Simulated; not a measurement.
## 3-layer puckered GeSe (AB) in a perpendicular field

Aim: how the 3-layer puckered GeSe (AB) screens a field along its normal, and what the field does to its bands. A positive field points along +c.

Calculated with an electronic-structure code; plane-wave DFT, PBE-D3(BJ), built-in PAW.

## Step 1: The structure

The cell holds 12 atoms: 6 Ge and 6 Se. Its edges and angles: a = 4.260 Å, b = 3.980 Å, c = 58.588 Å, α = 90.0°, β = 90.0°, γ = 90.0°. Regions: layer 1: puckered GeSe, 4 atoms (2 Ge and 2 Se); layer 2: puckered GeSe, 4 atoms (2 Ge and 2 Se); layer 3: puckered GeSe, 4 atoms (2 Ge and 2 Se). Vacuum lies along c.

## Step 2: Relaxing the slab

The starting cell is a guess, so the in-plane lattice and the atoms are relaxed first, with the slab cut off from its images along the normal.

input.yaml

```yaml
crystal:
  lattice:
    - [4.26, 0.0, 0.0]
    - [0.0, 3.98, 0.0]
    - [0.0, 0.0, 58.5880000009]
  atoms:
    - { symbol: Ge, position: [0.06, 0.0, 0.3823308527] }
    - { symbol: Se, position: [0.44, 0.5, 0.3840376869] }
    - { symbol: Se, position: [0.94, 0.0, 0.4249334335] }
    - { symbol: Ge, position: [0.56, 0.5, 0.4266402676] }
    - { symbol: Ge, position: [0.06, 0.5, 0.4778452926] }
    - { symbol: Se, position: [0.44, 0.0, 0.4795521267] }
    - { symbol: Se, position: [0.94, 0.5, 0.5204478733] }
    - { symbol: Ge, position: [0.56, 0.0, 0.5221547074] }
    - { symbol: Ge, position: [0.06, 0.0, 0.5733597324] }
    - { symbol: Se, position: [0.44, 0.5, 0.5750665665] }
    - { symbol: Se, position: [0.94, 0.0, 0.6159623131] }
    - { symbol: Ge, position: [0.56, 0.5, 0.6176691473] }
  periodic: [true, true, false]
kpoints:
  mp_grid: { grid: [8, 8, 1] }
hamiltonian:
  xc: pbe
  dispersion: d3bj
scf:
  occupations: { method: fermi_dirac, width: 0.05 }
  convergence: { dr2_threshold: 1.0e-09 }
relax:
  f_tol: 0.004
  max_steps: 90
  cell: {}
output:
  write_potential: true
  write_density: true
  volumetric_format: npy
```

Run with:

```
$ dft run input.yaml --threads 4 --pin off --max-ram 16384MiB --backend cpu --events-out ev --progress --plain --runs-dir out
```

Numbers of over 12 decimals in the logs are rounded to 6 here.

What it wrote:

```text
Warning: relax.cell: scf.convergence.dr2_threshold = 1e-9 eV is looser than the 2.12063236957e-10 eV advised for a relaxation that steers and ends on the stress (1e-10 eV for each atom of the cell: 12, times the square of relax.cell.stress_2d_tol = 0.05 N/m over 23.8 Å (the atoms' height at the walk's start and 5 Å past either face), 2.102e-2 GPa, over a crystal's default 0.05). What an SCF threshold leaves in a stress goes as its square root, and in the free energy as the threshold itself, and one threshold admits the most on a small cell: [figures from the program's tests cut] Set scf.convergence.dr2_threshold to 2.12063236957e-10 eV or tighter. [rest of the remark cut]
Engine: dft, x86_64-unknown-linux-gnu
Pseudopotentials: kind: paw
Pseudopotential: Ge, paw, valence charge 14, recommended cutoff 420 eV (normal), Ge.paw
Pseudopotential: Se, paw, valence charge 16, recommended cutoff 420 eV (normal), Se.paw
Functional definition: PBE
  parameter kappa = 0.804
  parameter beta = 0.066725
  exchange = pbe_x(kappa = kappa, mu = beta*pi^2/3)
  correlation = pbe_c(beta = beta)
Crystal: 12 atoms, lattice volume = 993.348 Å³
Basis set: ecut = 420 eV, 19429 PW (Γ), exchange–correlation on 60×54×800 points (8 copies of the dense FFT grid, shifted against one another)
Bands: 108, of which v1, the nominal top of the filled ones, is band 90 counted from 1 (89 counted from 0)
Symmetry: 4 space group operations
Space group: Pmn21 (ITA 31), of the structure as read, at distance tolerance 1.0e-4 Å
k-points: 25 of 64 (time reversal used)
Non-local potential: Ge, projectors of the file, l = 0: 2, l = 1: 2, l = 2: 3, l = 3: 1
Non-local potential: Se, projectors of the file, l = 0: 2, l = 1: 2, l = 2: 3, l = 3: 1
PAW form: soft (Blöchl's): semilocal exchange-correlation on the pseudo side does not see the compensation charge
PAW one-centre angular grid: Ge, 590 points (default); XC on 64 Gauss nodes
PAW one-centre angular grid: Se, 590 points (default); XC on 64 Gauss nodes
Initial density: superposition of atomic densities (neutral atoms: chi_scale 0, normalization atom), corrected by the library's trained network
Initial wavefunctions: pseudopotential atomic-orbital guess
Functional: x = pbe(κ = 0.804, μ = 0.219515), c = pbe(β = 0.066725)
SCF iter   1: F=—  HF=-58590.531567 eV  |F-HF|=—  |Δ(HF+E_count)|=         —  Δρ=1.02e-3  dr2=5.46e-2  ethr=1.77e-3  ⟨swp⟩=9.1  Hψ=12024  notcnv=0  defer=46
preconditioner: auto → Resta (q_TF=auto, 2.052 Å⁻¹)  ε∞=2.0  [insulator: Δε(μ)=1.242 eV  Ē_g=9.161 eV  σ=0.050 eV  W_gap=1.00  n_scr=142 (ndim 8)  ℏωp=9.1 eV  f_vac=0.702  D(μ)=0.00/eV (n_scr^D=0)  ε∞_Penn≈2.0  vacuum switching on, ρ_ref=6.1e-3 e/Å³]
SCF iter   2: F=—  HF=-58590.524473 eV  |F-HF|=—  |Δ(HF+E_count)|=   7.09e-3  Δρ=8.56e-4  dr2=1.03e-1  ethr=3.03e-5  ⟨swp⟩=3.8  Hψ=5931  notcnv=0  defer=236
SCF iter   3: F=—  HF=-58590.515257 eV  |F-HF|=—  |Δ(HF+E_count)|=   9.22e-3  Δρ=3.94e-4  dr2=6.28e-3  ethr=3.03e-5  ⟨swp⟩=2.4  Hψ=3228  notcnv=0  defer=234
SCF iter   4: F=—  HF=-58590.515288 eV  |F-HF|=—  |Δ(HF+E_count)|=   3.08e-5  Δρ=1.38e-4  dr2=2.94e-4  ethr=3.49e-6  ⟨swp⟩=2.4  Hψ=2957  notcnv=0  defer=234
SCF iter   5: F=—  HF=-58590.515432 eV  |F-HF|=—  |Δ(HF+E_count)|=   1.44e-4  Δρ=3.85e-5  dr2=2.48e-5  ethr=1.64e-7  ⟨swp⟩=3.1  Hψ=3843  notcnv=0  defer=234
SCF iter   6: F=—  HF=-58590.515476 eV  |F-HF|=—  |Δ(HF+E_count)|=   4.40e-5  Δρ=1.54e-5  dr2=3.58e-6  ethr=1.38e-8  ⟨swp⟩=3.4  Hψ=5371  notcnv=0  defer=234
SCF iter   7: F=—  HF=-58590.515435 eV  |F-HF|=—  |Δ(HF+E_count)|=   4.06e-5  Δρ=5.33e-6  dr2=4.30e-7  ethr=1.99e-9  ⟨swp⟩=2.9  Hψ=5242  notcnv=0  defer=236
SCF iter   8: F=—  HF=-58590.515436 eV  |F-HF|=—  |Δ(HF+E_count)|=   4.70e-7  Δρ=1.60e-6  dr2=3.37e-8  ethr=2.39e-10  ⟨swp⟩=3.0  Hψ=5051  notcnv=0  defer=236
SCF iter   9: F=—  HF=-58590.515436 eV  |F-HF|=—  |Δ(HF+E_count)|=   4.15e-8  Δρ=5.81e-7  dr2=4.29e-9  ethr=1.87e-11  ⟨swp⟩=3.0  Hψ=5275  notcnv=0  defer=236
SCF iter  10: F=-58590.515436 eV  HF=-58590.515436 eV  |F-HF|=3.25e-9  |Δ(HF+E_count)|=   7.26e-9  Δρ=1.62e-7  dr2=1.82e-10  ethr=1.00e-12  ⟨swp⟩=10.1  Hψ=16387  notcnv=0
SCF 1 converged in 10 iterations: F = -58590.515436 eV  dr2 = 1.82e-10
  greatest PAW one-centre occupation: 1.000 electrons in one spin orbital (limit 2), on the Se atom at site 5 (counted from 0), in its partial waves of l = 2
relax step   1: F+E_penalty+E_count = -58590.51543565 eV  Δ(F+E_penalty+E_count) = +0.000e0 eV  max|allowed force component| = 5.020e-1 eV/Å  Δτ_max = 0.0000 Å  P = +2.747 N/m  Ω = 993.348 Å³  fix = [c, alpha, beta]  reactions: c +0.000 N/m  (10 SCF iters, accepted)
Crystal: 12 atoms, lattice volume = 979.739 Å³
Basis set: ecut = 420 eV, 19205 PW (Γ), exchange–correlation on 60×54×800 points (8 copies of the dense FFT grid, shifted against one another)
Initial density: handed on by an earlier stage of this run
Initial wavefunctions: those handed on with the density
iter 1 solved again at ethr=8.69e-5 eV; its pass at ethr=3.10e-3 eV (dr2=1.56e-1 eV) is discarded
SCF iter   1: F=—  HF=-58590.648042 eV  |F-HF|=—  |Δ(HF+E_count)|=         —  Δρ=4.29e-3  dr2=1.57e-1  ethr=8.69e-5  ⟨swp⟩=4.1  Hψ=15420  notcnv=0  defer=2
preconditioner: auto → Resta (q_TF=auto, 2.057 Å⁻¹)  ε∞=2.0  [insulator: Δε(μ)=0.914 eV  Ē_g=9.101 eV  σ=0.050 eV  W_gap=1.00  n_scr=138 (ndim 8)  ℏωp=9.2 eV  f_vac=0.707  D(μ)=0.00/eV (n_scr^D=0)  ε∞_Penn≈2.0  vacuum switching on, ρ_ref=6.0e-3 e/Å³]
SCF iter   2: F=—  HF=-58590.626984 eV  |F-HF|=—  |Δ(HF+E_count)|=   2.11e-2  Δρ=2.13e-3  dr2=3.88e-2  ethr=8.69e-5  ⟨swp⟩=3.6  Hψ=4103  notcnv=0  defer=26
SCF iter   3: F=—  HF=-58590.634639 eV  |F-HF|=—  |Δ(HF+E_count)|=   7.65e-3  Δρ=1.20e-3  dr2=1.06e-1  ethr=2.15e-5  ⟨swp⟩=3.4  Hψ=5197  notcnv=0  defer=85  recentre
SCF iter   4: F=—  HF=-58590.626893 eV  |F-HF|=—  |Δ(HF+E_count)|=   7.75e-3  Δρ=3.70e-4  dr2=1.02e-2  ethr=2.15e-5  ⟨swp⟩=2.6  Hψ=3510  notcnv=0  defer=180
SCF iter   5: F=—  HF=-58590.626154 eV  |F-HF|=—  |Δ(HF+E_count)|=   7.39e-4  Δρ=1.38e-4  dr2=1.44e-4  ethr=5.65e-6  ⟨swp⟩=2.6  Hψ=3402  notcnv=0  defer=198
SCF iter   6: F=—  HF=-58590.626185 eV  |F-HF|=—  |Δ(HF+E_count)|=   3.18e-5  Δρ=3.56e-5  dr2=1.40e-5  ethr=7.99e-8  ⟨swp⟩=3.1  Hψ=4640  notcnv=0  defer=198
SCF iter   7: F=—  HF=-58590.626173 eV  |F-HF|=—  |Δ(HF+E_count)|=   1.22e-5  Δρ=1.03e-5  dr2=1.15e-6  ethr=7.77e-9  ⟨swp⟩=3.0  Hψ=4827  notcnv=0  defer=195
SCF iter   8: F=—  HF=-58590.626174 eV  |F-HF|=—  |Δ(HF+E_count)|=   5.68e-7  Δρ=3.17e-6  dr2=1.40e-7  ethr=6.37e-10  ⟨swp⟩=3.0  Hψ=4786  notcnv=0  defer=195
[...]
Initial wavefunctions: pseudopotential atomic-orbital guess (no wavefunctions were taken with the density)
iter 1 solved again at ethr=1.78e-7 eV; its pass at ethr=3.10e-3 eV (dr2=3.21e-4 eV) is discarded
SCF iter   1: F=—  HF=-58590.662641 eV  |F-HF|=—  |Δ(HF+E_count)|=         —  Δρ=3.01e-4  dr2=2.15e-5  ethr=1.78e-7  ⟨swp⟩=5.6  Hψ=21607  notcnv=0
preconditioner: auto → Resta (q_TF=auto, 2.051 Å⁻¹)  ε∞=2.0  [insulator: Δε(μ)=1.081 eV  Ē_g=9.030 eV  σ=0.050 eV  W_gap=1.00  n_scr=138 (ndim 8)  ℏωp=9.1 eV  f_vac=0.704  D(μ)=0.00/eV (n_scr^D=0)  ε∞_Penn≈2.0  vacuum switching on, ρ_ref=5.9e-3 e/Å³]
SCF iter   2: F=—  HF=-58590.682217 eV  |F-HF|=—  |Δ(HF+E_count)|=   1.96e-2  Δρ=1.51e-4  dr2=9.11e-6  ethr=1.19e-8  ⟨swp⟩=4.0  Hψ=5283  notcnv=0  defer=2
SCF iter   3: F=—  HF=-58590.690468 eV  |F-HF|=—  |Δ(HF+E_count)|=   8.25e-3  Δρ=5.31e-5  dr2=2.37e-5  ethr=5.06e-9  ⟨swp⟩=3.4  Hψ=3984  notcnv=0  defer=3  recentre
SCF iter   4: F=—  HF=-58590.692322 eV  |F-HF|=—  |Δ(HF+E_count)|=   1.85e-3  Δρ=9.57e-6  dr2=3.54e-7  ethr=5.06e-9  ⟨swp⟩=2.4  Hψ=3301  notcnv=0  defer=10
SCF iter   5: F=—  HF=-58590.692473 eV  |F-HF|=—  |Δ(HF+E_count)|=   1.52e-4  Δρ=1.52e-6  dr2=2.00e-8  ethr=1.96e-10  ⟨swp⟩=3.0  Hψ=3769  notcnv=0  defer=10
SCF iter   6: F=—  HF=-58590.692482 eV  |F-HF|=—  |Δ(HF+E_count)|=   8.23e-6  Δρ=4.18e-7  dr2=3.17e-9  ethr=1.11e-11  ⟨swp⟩=3.2  Hψ=4861  notcnv=0  defer=10
SCF iter   7: F=-58590.692482 eV  HF=-58590.692482 eV  |F-HF|=1.59e-8  |Δ(HF+E_count)|=   1.90e-7  Δρ=1.53e-7  dr2=5.18e-10  ethr=1.00e-12  ⟨swp⟩=16.2  Hψ=19464  notcnv=0
WARN: dispersion: an atom stands within reach of a switch of its C6 between two reference coordination numbers of its element: through that C6 alone, e_disp changes by 0.025 eV or more while the distances to its neighbours run over a stretch of 0.05 Å that contains this geometry (sites counted from 0 in the run's list of atoms or, in a supercell that it derives, in that cell's: here a list of 12) — site 3 (Ge): coordination number 3.240 (about 3.02 to 3.46 with every neighbour 0.05 Å farther or nearer), switch near 3.408 between the references 2.919 (weight 0.79) and 3.897 (weight 0.21), e_disp changing by some 0.03 eV; [rest of the remark cut]
SCF 8 converged in 7 iterations: F = -58590.692482 eV  dr2 = 5.18e-10
relax step   8: F+E_penalty+E_count = -58590.69248175 eV  Δ(F+E_penalty+E_count) = -1.172e-4 eV  max|allowed force component| = 5.349e-4 eV/Å  Δτ_max = 0.0000 Å  P = -0.004 N/m  Ω = 996.290 Å³  fix = [c, alpha, beta]  reactions: c +0.000 N/m  stress off target by 9.58e-3 N/m on what of the cell is left free  SCF on the basis re-selected at this cell (its energy is not comparable with the rows above)  (7 SCF iters)
basis re-selected at this cell: Δ(F+E_penalty+E_count) = -1.172e-4 eV, ΔP = +0.000 N/m vs the last step (what re-selecting the basis moved, of the pressure what is left beyond the Pulay correction that the steps carried, after the strain that the cell walked since its last selection, with what the two solves' SCF thresholds leave and, on support functions, any second-order correction that the steps lacked; it is no m [...]
WARN: The input density's exchange-correlation potential varies sharply where the density is thin. Do not read a vacuum level from v_tot or v_xc, or from such a field of the output density. On a cell that repeats whose density bears no net charge and no dipole along the vacuum's axis use v_es (v_loc + v_h of the components); under efield.dipole_correction with no amplitude use v_es + v_field, which holds any external [...]
dispersion: the relaxed geometry stands within reach of a switch of an atom's C6, across which e_disp changes (each atom's share, over what another start of this relaxation can change, by strains that relax.cell.fix and crystal.periodic leave, which move a neighbour at the mean distance by 0.05 Å at the most, and each atom moved with its periodic images by 0.025 Å at the most, and none along a coordinate that relax.constraints holds: site 3 (Ge), some 0.03 eV, crossed with nearer neighbours; site 4 (Ge), some 0.03 eV, crossed with nearer neighbours; site 7 (Ge), some 0.03 eV, crossed with nearer neighbours; [rest of the remark cut]
SCF converged after 7 iterations
Free energy (F): -58590.692482 eV
Harris-Foulkes:  -58590.692482 eV  (|F-HF|=1.59e-8)
Internal energy: -58590.692478 eV  (E = F + TS)
E sigma→0 (E₀):  -58590.692480 eV
Entropy (-TS):   -0.000003 eV (-0.000 meV/atom)
Fermi energy:    -4.111940 eV
--- Per-component energies (eV) ---
  E_band       = -5488.061131
  E_kinetic    = 1363.925626
  E_local      = -1617670.717621  (includes V_loc(G=0)·N_el)
  E_nonlocal   = -1089.532195
  E_hartree    = 806693.798617
  E_xc         = -1075.484475
  E_vxc        = -970.859474  (∫ρ·V_xc dr)
  E_paw        = -23556.855854  (= ΣΔE_a)
  E_vpaw       = -508.458683  (= ΣTr[D̂ρ^β])
  E_aug_tail   = -0.001798  (compensation charges beyond the density's cutoff)
  E_ewald      = 776747.948610
  E_disp       = -3.773388  (pairwise vdW)
  E_smearing   = -0.000003  (= −TS)
  E_closure    = -0.000000  (closes the sum)
  Σ components = -58590.692482   (vs F -58590.692482, Δ=0.00e0)
--- Forces (eV/Å), atoms counted from 1 ---
  atom   1  Ge    -0.00023143     0.00000000    -0.00004241
  atom   2  Se     0.00042935    -0.00000000    -0.00018900
  atom   3  Se     0.00045861     0.00000000     0.00023970
  atom   4  Ge    -0.00037708     0.00000000     0.00016446
  atom   5  Ge    -0.00035391     0.00000000     0.00009879
  atom   6  Se     0.00007335    -0.00000000    -0.00053494
  atom   7  Se     0.00007335    -0.00000000     0.00053494
  atom   8  Ge    -0.00035391     0.00000000    -0.00009879
  atom   9  Ge    -0.00037708     0.00000000    -0.00016446
  atom  10  Se     0.00045861     0.00000000    -0.00023970
  atom  11  Se     0.00042935    -0.00000000     0.00018900
  atom  12  Ge    -0.00023143     0.00000000     0.00004241
  max |Σ_I F_I| component: 2.23e-6 eV/Å
--- 2D stress c σ (N/m, compression-positive) ---
       -0.009576       0.000000       0.000000
        0.000000       0.002229       0.000000
        0.000000       0.000000       0.000000
  P = ½ c Tr σ = -0.0037 N/m
--- Band table (eV; the first three rows and the last of 25) ---
  k-point 0: bands = [... 86 lower, -6.1841, -5.2791, -5.1055, -5.0411, -3.5587, -2.6174, -2.0041, -1.9900, ... 14 higher]
  k-point 1: bands = [... 86 lower, -5.9752, -5.2779, -5.1055, -5.0573, -3.5478, -2.5791, -1.8015, -1.7249, ... 14 higher]
  k-point 2: bands = [... 86 lower, -5.5938, -5.4351, -5.2621, -5.2600, -3.3980, -2.9026, -2.6801, -2.6092, ... 14 higher]
  k-point 24: bands = [... 86 lower, -6.2726, -6.2726, -6.2199, -6.2199, -1.7220, -1.7220, -1.7109, -1.7109, ... 14 higher]
  the weakly bound empty levels are not read free of the cell's end (no_gap_told)
--- Relaxed structure (7 steps of the walk, 7 accepted, 1 SCFs on fresh bases) ---
  F+E_penalty+E_count = -58590.69248175 eV   max|allowed force component| = 5.349e-4 eV/Å   (the final SCF, on the basis selected at the relaxed cell)
  cell:  # Å, volume = 996.2901 Å³
    - [4.333081, 0, 0]
    - [0, 3.924464, 0]
    - [0, 0, 58.5880000009]
  atoms:
    - { symbol: Ge, position: [0.043587, 1.2575811851747976e-18, 0.383870] }
    - { symbol: Se, position: [0.448260, 0.5, 0.384420] }
    - { symbol: Se, position: [0.949798, 1.3464799511124588e-18, 0.426581] }
    - { symbol: Ge, position: [0.546283, 0.5, 0.427521] }
    - { symbol: Ge, position: [0.056122, 0.5, 0.477405] }
    - { symbol: Se, position: [0.455949, 0, 0.479447] }
    - { symbol: Se, position: [0.955949, 0.5, 0.520553] }
    - { symbol: Ge, position: [0.556122, 3.6009662225570927e-19, 0.522595] }
    - { symbol: Ge, position: [0.046283, -7.19991082590742e-19, 0.572479] }
    - { symbol: Se, position: [0.449798, 0.5, 0.573419] }
    - { symbol: Se, position: [0.948260, -3.1250356651418234e-19, 0.615580] }
    - { symbol: Ge, position: [0.543587, 0.5, 0.616130] }
```

Elapsed: 11 min, on 4 threads of Intel Xeon Platinum 8259CL at 2.50GHz (Skylake/Cascade Lake), shared host; peak memory 3.7 GiB.

Relaxation path:

```
step  energy less that of the first step (eV)  largest force component (eV/Å)  volume (Å³)
   1                                   0.0000                          0.5020       993.35
   2                                  -0.1107                          0.1967       979.74
   3                                  -0.1608                          0.1144       993.18
   4                                  -0.1723                          0.0530       995.49
   5                                  -0.1763                          0.0335       994.35
   6                                  -0.1769                          0.0032       996.53
   7                                  -0.1769                          0.0005       996.29
  8*                                  -0.1770                          0.0005       996.29
```

Relaxation steps marked * repeat the geometry before them on a plane-wave basis chosen anew for their cell, so energy and pressure can jump there.

Forces are held to the 4 operations that the run works with; a distortion that breaks them can't arise in this run.

```
cell as run  before  after  change
      a (Å)   4.260  4.333  +1.7 %
      b (Å)   3.980  3.924  -1.4 %
```

The atoms that moved most (Å, along periodic axes as changes of fractional coordinates times the final cell, across vacuum about the mean position):

| atom | dx | dy | dz | length |
| --- | --- | --- | --- | --- |
| Ge1 | -0.071 | 0.000 | 0.090 | 0.115 |
| Ge12 | -0.071 | 0.000 | -0.090 | 0.115 |
| Se10 | 0.042 | 0.000 | -0.097 | 0.105 |
| Se3 | 0.042 | 0.000 | 0.097 | 0.105 |
| Ge4 | -0.059 | 0.000 | 0.052 | 0.079 |
| Ge9 | -0.059 | 0.000 | -0.052 | 0.079 |
| Se7 | 0.069 | 0.000 | 0.006 | 0.069 |
| Se6 | 0.069 | 0.000 | -0.006 | 0.069 |

The lattice constant a goes from 4.260 to 4.333 Å.

(Continued in part 2 of 3.)

[Logs are printed without paths, hosts, clocks, repeated set-up lines and the standing remarks that a program may print on its own settings, such as how far it seeks lower states.]

[Hosts, paths, dates, database ids (printed as entryN), source tags and the programs' standing remarks are cut or masked in the printed files.]

[Maps of the electrostatic potential energy from the program leave out the sawtooth potential of an applied field or a dipole correction, so their vacuum need not be flat; planar profiles and work functions include it.]
